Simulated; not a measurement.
# 2H-CrTe2 monolayer in a perpendicular field

Wanted: the out-of-plane response of the 2H-CrTe2 monolayer. A positive field points along +c.

Main program and level: unnamed code; plane-wave DFT, PBE-D3(BJ), built-in PAW.

## 1. Starting point

The cell holds 3 atoms: 2 Te and 1 Cr. Cell: a = 3.690 Å, b = 3.690 Å, c = 37.355 Å, α = 90.0°, β = 90.0°, γ = 120.0°. Vacuum lies along c.

## 2. Relaxation

The starting cell is a guess, so the in-plane lattice and the atoms are relaxed first, with the slab cut off from its images along the normal.

input.yaml reads:

```yaml
crystal:
  lattice:
    - [3.69, 0.0, 0.0]
    - [-1.845, 3.19563374, 0.0]
    - [0.0, 0.0, 37.3553769996]
  atoms:
    - { symbol: Te, position: [0.3333333333, 0.6666666667, 0.4577654242] }
    - { symbol: Cr, position: [0.0, 0.0, 0.5] }
    - { symbol: Te, position: [0.3333333333, 0.6666666667, 0.5422345758] }
  periodic: [true, true, false]
kpoints:
  mp_grid: { grid: [12, 12, 1] }
hamiltonian:
  xc: pbe
  dispersion: d3bj
scf:
  occupations: { method: fermi_dirac, width: 0.05 }
  convergence: { dr2_threshold: 1.0e-09 }
relax:
  f_tol: 0.004
  max_steps: 90
  cell: {}
output:
  write_potential: true
  write_density: true
  volumetric_format: npy
```

On the command line:

```sh
$ dft run input.yaml --threads 2 --pin off --max-ram 3072MiB --backend cpu --events-out ev --progress --plain --runs-dir out
```

Numbers of over 12 decimals in the logs are rounded to 6 here.

Output:

```text
Warning: relax.cell: scf.convergence.dr2_threshold = 1e-9 eV is looser than the 1.73346332525e-10 eV advised for a relaxation that steers and ends on the stress (1e-10 eV for each atom of the cell: 3, times the square of relax.cell.stress_2d_tol = 0.05 N/m over 13.2 Å (the atoms' height at the walk's start and 5 Å past either face), 3.801e-2 GPa, over a crystal's default 0.05). What an SCF threshold leaves in a stress goes as its square root, and in the free energy as the threshold itself, and one threshold admits the most on a small cell: [figures from the program's tests cut] Set scf.convergence.dr2_threshold to 1.73346332525e-10 eV or tighter. [rest of the remark cut]
Engine: dft, x86_64-unknown-linux-gnu
Pseudopotentials: kind: paw
Pseudopotential: Te, paw, valence charge 16, recommended cutoff 420 eV (normal), Te.paw
Pseudopotential: Cr, paw, valence charge 14, recommended cutoff 420 eV (normal), Cr.paw
Functional definition: PBE
  parameter kappa = 0.804
  parameter beta = 0.066725
  exchange = pbe_x(kappa = kappa, mu = beta*pi^2/3)
  correlation = pbe_c(beta = beta)
Crystal: 3 atoms, lattice volume = 440.490 Å³
Basis set: ecut = 420 eV, 8669 PW (Γ), exchange–correlation on 50×50×500 points (8 copies of the dense FFT grid, shifted against one another)
Bands: 28, of which v1, the nominal top of the filled ones, is band 23 counted from 1 (22 counted from 0)
Symmetry: 12 space group operations
Space group: P-6m2 (ITA 187), of the structure as read, at distance tolerance 7.6e-5 Å
k-points: 19 of 144 (time reversal used)
Non-local potential: Te, projectors of the file, l = 0: 2, l = 1: 2, l = 2: 2, l = 3: 2
Non-local potential: Cr, projectors of the file, l = 0: 3, l = 1: 2, l = 2: 3, l = 3: 1
PAW form: soft (Blöchl's): semilocal exchange-correlation on the pseudo side does not see the compensation charge
PAW one-centre angular grid: Te, 590 points (default); XC on 64 Gauss nodes
PAW one-centre angular grid: Cr, 590 points (default); XC on 64 Gauss nodes
Initial density: superposition of atomic densities (neutral atoms: chi_scale 0, normalization atom), corrected by the library's trained network
Initial wavefunctions: pseudopotential atomic-orbital guess
Functional: x = pbe(κ = 0.804, μ = 0.219515), c = pbe(β = 0.066725)
SCF iter   1: F=—  HF=-17338.755508 eV  |F-HF|=—  |Δ(HF+E_count)|=         —  Δρ=2.67e-3  dr2=5.61e-2  ethr=1.77e-3  ⟨swp⟩=16.9  Hψ=3806  notcnv=0
preconditioner: auto → LDOS  [metal: Δε(μ)=0.064 eV  Ē_g=6.352 eV  σ=0.050 eV  W_gap=0.31  n_scr=22 (ndim 8)  ℏωp=7.5 eV  f_vac=0.802  D(μ)=0.83/eV (n_scr^D=6)  β→1.0]
SCF iter   2: F=—  HF=-17338.832261 eV  |F-HF|=—  |Δ(HF+E_count)|=   7.68e-2  Δρ=1.24e-2  dr2=1.18e0  ethr=1.22e-4  ⟨swp⟩=4.2  Hψ=1543  notcnv=0  defer=3
SCF iter   3: F=—  HF=-17338.753790 eV  |F-HF|=—  |Δ(HF+E_count)|=   7.85e-2  Δρ=1.39e-3  dr2=9.70e-3  ethr=1.22e-4  ⟨swp⟩=3.9  Hψ=1298  notcnv=0  defer=3
SCF iter   4: F=—  HF=-17338.752895 eV  |F-HF|=—  |Δ(HF+E_count)|=   8.95e-4  Δρ=4.05e-4  dr2=1.08e-3  ethr=2.11e-5  ⟨swp⟩=3.3  Hψ=1132  notcnv=0  defer=3
SCF iter   5: F=—  HF=-17338.752610 eV  |F-HF|=—  |Δ(HF+E_count)|=   2.86e-4  Δρ=4.28e-5  dr2=7.38e-6  ethr=2.35e-6  ⟨swp⟩=3.8  Hψ=1243  notcnv=0  defer=3
SCF iter   6: F=—  HF=-17338.752660 eV  |F-HF|=—  |Δ(HF+E_count)|=   5.01e-5  Δρ=1.49e-5  dr2=1.40e-6  ethr=1.61e-8  ⟨swp⟩=3.2  Hψ=1128  notcnv=0  defer=3
SCF iter   7: F=—  HF=-17338.752626 eV  |F-HF|=—  |Δ(HF+E_count)|=   3.35e-5  Δρ=3.48e-6  dr2=6.36e-8  ethr=3.04e-9  ⟨swp⟩=2.5  Hψ=848  notcnv=0  defer=3
SCF iter   8: F=—  HF=-17338.752626 eV  |F-HF|=—  |Δ(HF+E_count)|=   2.22e-7  Δρ=7.94e-7  dr2=2.37e-9  ethr=1.38e-10  ⟨swp⟩=2.9  Hψ=952  notcnv=0  defer=3
SCF iter   9: F=-17338.752626 eV  HF=-17338.752626 eV  |F-HF|=3.38e-9  |Δ(HF+E_count)|=   2.50e-8  Δρ=1.76e-7  dr2=1.53e-10  ethr=2.17e-12  ⟨swp⟩=11.9  Hψ=3792  notcnv=0
SCF 1 converged in 9 iterations: F = -17338.752626 eV  dr2 = 1.53e-10
  greatest PAW one-centre occupation: 1.000 electrons in one spin orbital (limit 2), on the Cr atom at site 1 (counted from 0), in its partial waves of l = 0
relax step   1: F+E_penalty+E_count = -17338.75262645 eV  Δ(F+E_penalty+E_count) = +0.000e0 eV  max|allowed force component| = 8.063e-1 eV/Å  Δτ_max = 0.0000 Å  P = -4.873 N/m  Ω = 440.490 Å³  fix = [c, alpha, beta]  reactions: c -0.000 N/m  (9 SCF iters, accepted)
Crystal: 3 atoms, lattice volume = 414.126 Å³
Basis set: ecut = 420 eV, 7955 PW (Γ), exchange–correlation on 50×50×500 points (8 copies of the dense FFT grid, shifted against one another)
Initial density: handed on by an earlier stage of this run
Initial wavefunctions: those handed on with the density
iter 1 solved again at ethr=9.28e-4 eV; its pass at ethr=3.10e-3 eV (dr2=4.27e-1 eV) is discarded
SCF iter   1: F=—  HF=-17338.943856 eV  |F-HF|=—  |Δ(HF+E_count)|=         —  Δρ=9.07e-3  dr2=4.32e-1  ethr=9.28e-4  ⟨swp⟩=2.0  Hψ=4018  notcnv=0
preconditioner: auto → Resta (q_TF=auto, 1.892 Å⁻¹)  ε∞=2.5  [insulator: Δε(μ)=0.567 eV  Ē_g=6.234 eV  σ=0.050 eV  W_gap=0.99  n_scr=22 (ndim 8)  ℏωp=7.7 eV  f_vac=0.787  D(μ)=0.01/eV (n_scr^D=0)  ε∞_Penn≈2.5  vacuum switching on, ρ_ref=2.8e-3 e/Å³]
SCF iter   2: F=—  HF=-17339.341129 eV  |F-HF|=—  |Δ(HF+E_count)|=   3.97e-1  Δρ=3.40e-2  dr2=7.60e0  ethr=9.28e-4  ⟨swp⟩=3.7  Hψ=1243  notcnv=0  recentre
preconditioner: auto → LDOS  [insulator: Δε(μ)=0.428 eV  Ē_g=5.963 eV  σ=0.050 eV  W_gap=0.97  n_scr=22 (ndim 8)  ℏωp=7.7 eV  f_vac=0.787  D(μ)=0.07/eV (n_scr^D=2)  ε∞_Penn≈2.7  β→1.0]
SCF iter   3: F=—  HF=-17338.921567 eV  |F-HF|=—  |Δ(HF+E_count)|=   4.20e-1  Δρ=6.83e-3  dr2=2.64e-1  ethr=9.28e-4  ⟨swp⟩=4.0  Hψ=1429  notcnv=0  defer=4
SCF iter   4: F=—  HF=-17338.904037 eV  |F-HF|=—  |Δ(HF+E_count)|=   1.75e-2  Δρ=1.39e-3  dr2=7.59e-3  ethr=5.74e-4  ⟨swp⟩=2.0  Hψ=764  notcnv=0  defer=4
SCF iter   5: F=—  HF=-17338.902733 eV  |F-HF|=—  |Δ(HF+E_count)|=   1.30e-3  Δρ=3.05e-4  dr2=3.13e-4  ethr=1.65e-5  ⟨swp⟩=4.2  Hψ=1252  notcnv=0  defer=4
SCF iter   6: F=—  HF=-17338.902696 eV  |F-HF|=—  |Δ(HF+E_count)|=   3.75e-5  Δρ=7.73e-5  dr2=2.77e-5  ethr=6.81e-7  ⟨swp⟩=3.7  Hψ=1041  notcnv=0  defer=4
SCF iter   7: F=—  HF=-17338.902692 eV  |F-HF|=—  |Δ(HF+E_count)|=   3.50e-6  Δρ=2.54e-5  dr2=3.38e-6  ethr=6.02e-8  ⟨swp⟩=2.5  Hψ=849  notcnv=0  defer=4
SCF iter   8: F=—  HF=-17338.902672 eV  |F-HF|=—  |Δ(HF+E_count)|=   2.02e-5  Δρ=8.42e-6  dr2=3.47e-7  ethr=7.35e-9  ⟨swp⟩=2.9  Hψ=744  notcnv=0  defer=4
SCF iter   9: F=—  HF=-17338.902672 eV  |F-HF|=—  |Δ(HF+E_count)|=   2.65e-8  Δρ=2.16e-6  dr2=2.56e-8  ethr=7.55e-10  ⟨swp⟩=2.4  Hψ=797  notcnv=0  defer=4
[...]
relax step  15: F+E_penalty+E_count = -17339.11862866 eV  Δ(F+E_penalty+E_count) = -1.093e-3 eV  max|allowed force component| = 8.175e-2 eV/Å  Δτ_max = 0.0005 Å  P = -1.084 N/m  Ω = 394.500 Å³  energy of the carried Pulay correction = +1.622e-3 eV  fix = [c, alpha, beta]  reactions: c -0.000 N/m  (8 SCF iters, accepted)
relax step  16: F+E_penalty+E_count = -17339.11935786 eV  Δ(F+E_penalty+E_count) = -7.292e-4 eV  max|allowed force component| = 1.411e-2 eV/Å  Δτ_max = 0.0002 Å  P = -0.151 N/m  Ω = 393.843 Å³  energy of the carried Pulay correction = +1.647e-3 eV  fix = [c, alpha, beta]  reactions: c -0.000 N/m  (7 SCF iters, accepted)
relax step  17: F+E_penalty+E_count = -17339.11939647 eV  Δ(F+E_penalty+E_count) = -3.861e-5 eV  max|allowed force component| = 2.315e-2 eV/Å  Δτ_max = 0.0004 Å  P = -0.022 N/m  Ω = 393.721 Å³  energy of the carried Pulay correction = +1.651e-3 eV  fix = [c, alpha, beta]  reactions: c -0.000 N/m  (6 SCF iters, accepted)
relax step  18: F+E_penalty+E_count = -17339.11943913 eV  Δ(F+E_penalty+E_count) = -4.266e-5 eV  max|allowed force component| = 1.068e-3 eV/Å  Δτ_max = 0.0012 Å  P = -0.125 N/m  Ω = 393.630 Å³  energy of the carried Pulay correction = +1.655e-3 eV  fix = [c, alpha, beta]  reactions: c -0.000 N/m  (7 SCF iters, accepted)
relax step  19: F+E_penalty+E_count = -17339.11946400 eV  Δ(F+E_penalty+E_count) = -2.487e-5 eV  max|allowed force component| = 4.729e-3 eV/Å  Δτ_max = 0.0006 Å  P = -0.031 N/m  Ω = 393.503 Å³  energy of the carried Pulay correction = +1.660e-3 eV  fix = [c, alpha, beta]  reactions: c -0.000 N/m  (6 SCF iters, accepted)
relax step  20: F+E_penalty+E_count = -17339.11947523 eV  Δ(F+E_penalty+E_count) = -1.123e-5 eV  max|allowed force component| = 1.070e-4 eV/Å  Δτ_max = 0.0008 Å  P = +0.001 N/m  Ω = 393.386 Å³  energy of the carried Pulay correction = +1.664e-3 eV  fix = [c, alpha, beta]  reactions: c +0.000 N/m  (6 SCF iters, accepted)
Basis set: ecut = 420 eV, 7691 PW (Γ), exchange–correlation on 48×48×500 points (8 copies of the dense FFT grid, shifted against one another)
Initial wavefunctions: pseudopotential atomic-orbital guess (no wavefunctions were taken with the density)
iter 1 solved again at ethr=4.55e-6 eV; its pass at ethr=3.10e-3 eV (dr2=2.09e-3 eV) is discarded
SCF iter   1: F=—  HF=-17339.117884 eV  |F-HF|=—  |Δ(HF+E_count)|=         —  Δρ=4.67e-5  dr2=1.39e-6  ethr=4.55e-6  ⟨swp⟩=4.9  Hψ=5342  notcnv=0
eigensolver tolerance schedule: the retry pair's looser diagonalisation over-reported the residual by 1509.41 of it (diagonalisation noise at an unbounded share of the residual, at the tolerance the schedule requests for it); recorded, not acted on — ethr = c·dr2/N_el stays at c = 1.0e-1
SCF iter   2: F=—  HF=-17339.117897 eV  |F-HF|=—  |Δ(HF+E_count)|=   1.35e-5  Δρ=2.49e-5  dr2=7.02e-7  ethr=3.01e-9  ⟨swp⟩=5.0  Hψ=1623  notcnv=0
SCF iter   3: F=—  HF=-17339.117899 eV  |F-HF|=—  |Δ(HF+E_count)|=   1.53e-6  Δρ=3.86e-5  dr2=9.12e-6  ethr=1.53e-9  ⟨swp⟩=3.6  Hψ=1049  notcnv=0  recentre
SCF iter   4: F=—  HF=-17339.117898 eV  |F-HF|=—  |Δ(HF+E_count)|=   6.03e-7  Δρ=1.47e-5  dr2=1.04e-6  ethr=1.53e-9  ⟨swp⟩=2.8  Hψ=1025  notcnv=0
SCF iter   5: F=—  HF=-17339.117898 eV  |F-HF|=—  |Δ(HF+E_count)|=   1.11e-8  Δρ=1.56e-6  dr2=5.88e-9  ethr=1.53e-9  ⟨swp⟩=2.6  Hψ=692  notcnv=0
SCF iter   6: F=-17339.117898 eV  HF=-17339.117898 eV  |F-HF|=3.71e-10  |Δ(HF+E_count)|=   1.01e-9  Δρ=4.20e-7  dr2=3.52e-10  ethr=2.17e-12  ⟨swp⟩=14.3  Hψ=4902  notcnv=0
WARN: dispersion: an atom stands within reach of a switch of its C6 between two reference coordination numbers of its element: through that C6 alone, e_disp changes by 0.025 eV or more while the distances to its neighbours run over a stretch of 0.05 Å that contains this geometry (sites counted from 0 in the run's list of atoms or, in a supercell that it derives, in that cell's: here a list of 3) — site 1 (Cr): coordination number 6.168 (about 5.97 to 6.37 with every neighbour 0.05 Å farther or nearer), switch near 6.223 between the references 1.827 (weight 0.98) and 10.619 (weight 0.02), e_disp changing by some 0.20 eV. [rest of the remark cut]
SCF 21 converged in 6 iterations: F = -17339.117898 eV  dr2 = 3.52e-10
relax step  21: F+E_penalty+E_count = -17339.11789799 eV  Δ(F+E_penalty+E_count) = +1.577e-3 eV  max|allowed force component| = 5.860e-4 eV/Å  Δτ_max = 0.0000 Å  P = +0.001 N/m  Ω = 393.386 Å³  fix = [c, alpha, beta]  reactions: c +0.000 N/m  stress off target by 5.80e-4 N/m on what of the cell is left free  SCF on the basis re-selected at this cell (its energy is not comparable with the rows above)  (6 SCF iters)
basis re-selected at this cell: Δ(F+E_penalty+E_count) = +1.577e-3 eV, ΔP = -0.000 N/m vs the last step (what re-selecting the basis moved, of the pressure what is left beyond the Pulay correction that the steps carried, after the strain that the cell walked since its last selection, with what the two solves' SCF thresholds leave and, on support functions, any second-order correction that the steps lacked; it is no measure of the basis error at this ecutwfc). The dense FFT grid was sized anew with the basis: this SCF ran on 24×24×250 points, the steps before it on 25×25×250, so part of this shift can come from that change (see relax.cell in the input reference). [rest of the remark cut]
SCF converged after 6 iterations
Free energy (F): -17339.117898 eV
Harris-Foulkes:  -17339.117898 eV  (|F-HF|=3.71e-10)
Internal energy: -17339.117655 eV  (E = F + TS)
E sigma→0 (E₀):  -17339.117777 eV
Entropy (-TS):   -0.000243 eV (-0.081 meV/atom)
Fermi energy:    -4.548175 eV
--- Per-component energies (eV) ---
  E_band       = -1428.580376
  E_kinetic    = 705.745439
  E_local      = -141901.103593  (includes V_loc(G=0)·N_el)
  E_nonlocal   = -540.245848
  E_hartree    = 70847.577568
  E_xc         = -388.226313
  E_vxc        = -386.410396  (∫ρ·V_xc dr)
  E_paw        = -10521.188983  (= ΣΔE_a)
  E_vpaw       = -1001.722154  (= ΣTr[D̂ρ^β])
  E_aug_tail   = 0.000008  (compensation charges beyond the density's cutoff)
  E_ewald      = 64459.549214
  E_disp       = -1.225147  (pairwise vdW)
  E_smearing   = -0.000243  (= −TS)
  E_closure    = 0.000000  (closes the sum)
  Σ components = -17339.117898   (vs F -17339.117898, Δ=0.00e0)
--- Forces (eV/Å), atoms counted from 1 ---
  atom   1  Te    -0.00000000    -0.00000000    -0.00058600
  atom   2  Cr     0.00000000     0.00000000     0.00000000
  atom   3  Te    -0.00000000    -0.00000000     0.00058600
  max |Σ_I F_I| component: 1.32e-16 eV/Å
--- 2D stress c σ (N/m, compression-positive) ---
        0.000580      -0.000000      -0.000000
       -0.000000       0.000580      -0.000000
       -0.000000      -0.000000       0.000000
  P = ½ c Tr σ = 0.0006 N/m
--- Band table (eV; the first three rows and the last of 19) ---
  k-point 0: bands = [... 19 lower, -6.0301, -5.4487, -5.4487, -5.0728, -1.7475, -1.7475, -1.7445, -1.7445, ... 1 higher]
  k-point 1: bands = [... 19 lower, -5.9882, -5.5386, -5.4701, -5.0814, -2.3295, -2.2673, -1.9775, -1.7647, ... 1 higher]
  k-point 2: bands = [... 19 lower, -5.8701, -5.7723, -5.6630, -5.1427, -3.2359, -3.0470, -2.5130, -1.8089, ... 1 higher]
  k-point 18: bands = [... 19 lower, -8.0960, -7.6684, -6.0839, -4.8127, -4.2866, -3.5560, -3.3803, -1.8462, ... 1 higher]
  the weakly bound empty levels are not read free of the cell's end (no_gap_told)
--- Relaxed structure (20 steps of the walk, 14 accepted, 1 SCFs on fresh bases) ---
  F+E_penalty+E_count = -17339.11789799 eV   max|allowed force component| = 5.860e-4 eV/Å   (the final SCF, on the basis selected at the relaxed cell)
  cell:  # Å, volume = 393.3862 Å³
    - [3.487126, -1.1261752901784766e-17, 0]
    - [-1.743563, 3.019940, 0]
    - [0, 0, 37.3553769996]
  atoms:
    - { symbol: Te, position: [0.333333, 0.666667, 0.454146] }
    - { symbol: Cr, position: [0, -2.8783559898885975e-17, 0.500000] }
    - { symbol: Te, position: [0.333333, 0.666667, 0.545854] }
```

Wall time 4 min (2 threads of Intel Xeon Platinum 8375C at 2.90GHz (Ice Lake), shared host); peak memory 0.84 GiB.

Step by step:

| step | energy less that of the first step (eV) | largest force component (eV/Å) | volume (Å³) |
| --- | --- | --- | --- |
| 1 | 0.0000 | 0.8063 | 440.49 |
| 2 | -0.1500 | 1.1131 | 414.13 |
| 3 | -0.3321 | 0.4661 | 400.02 |
| 4 | -0.1835 | 0.1859 | 375.90 |
| 5 | -0.2147 | 1.2696 | 388.16 |
| 6 | -0.3496 | 0.2584 | 398.95 |
| 7 | -0.1904 | 0.0418 | 383.93 |
| 8 | -0.3275 | 1.9533 | 391.57 |
| 9 | -0.3547 | 0.2588 | 397.59 |
| 10 | -0.2249 | 1.5546 | 387.46 |
| 11 | -0.3605 | 0.2170 | 396.24 |
| 12 | -0.3381 | 1.6278 | 391.10 |
| 13 | -0.3630 | 0.1884 | 395.51 |
| 14 | -0.3649 | 0.3058 | 392.91 |
| 15 | -0.3660 | 0.0817 | 394.50 |
| 16 | -0.3667 | 0.0141 | 393.84 |
| 17 | -0.3668 | 0.0232 | 393.72 |
| 18 | -0.3668 | 0.0011 | 393.63 |
| 19 | -0.3668 | 0.0047 | 393.50 |
| 20 | -0.3668 | 0.0001 | 393.39 |
| 21* | -0.3653 | 0.0006 | 393.39 |

Relaxation steps marked * repeat the geometry before them on a plane-wave basis chosen anew for their cell, so energy and pressure can jump there. Relaxation steps 4, 5, 7, 8, 10, 12 were tried and not accepted.

Forces are held to the 12 operations that the run works with; a distortion that breaks them can't arise in this run.

| cell as run | before | after | change |
| --- | --- | --- | --- |
| a (Å) | 3.690 | 3.487 | -5.5 % |
| b (Å) | 3.690 | 3.487 | -5.5 % |

The atoms that moved most (Å, along periodic axes as changes of fractional coordinates times the final cell, across vacuum about the mean position):

| atom | dx | dy | dz | length |
| --- | --- | --- | --- | --- |
| Te3 | 0.000 | 0.000 | 0.135 | 0.135 |
| Te1 | 0.000 | 0.000 | -0.135 | 0.135 |

The relaxed structure:

```xyz
3
Lattice="3.4871 0.0000 0.0000 -1.7436 3.0199 0.0000 0.0000 0.0000 37.3554" Properties=species:S:1:pos:R:3
Te    0.0000    2.0133   16.9648
Cr    0.0000    0.0000   18.6777
Te    0.0000    2.0133   20.3906
```

This step gave:

* energy at zero smearing: -17339.1178 eV

The lattice constant a goes from 3.690 to 3.487 Å.

(Part 1 of 2 ends here.)

[Logs are printed without paths, hosts, clocks, repeated set-up lines and the standing remarks that a program may print on its own settings, such as how far it seeks lower states.]

[Hosts, paths, dates, database ids (printed as entryN), source tags and the programs' standing remarks are cut or masked in the printed files.]

[Maps of the electrostatic potential energy from the program leave out the sawtooth potential of an applied field or a dipole correction, so their vacuum need not be flat; planar profiles and work functions include it.]
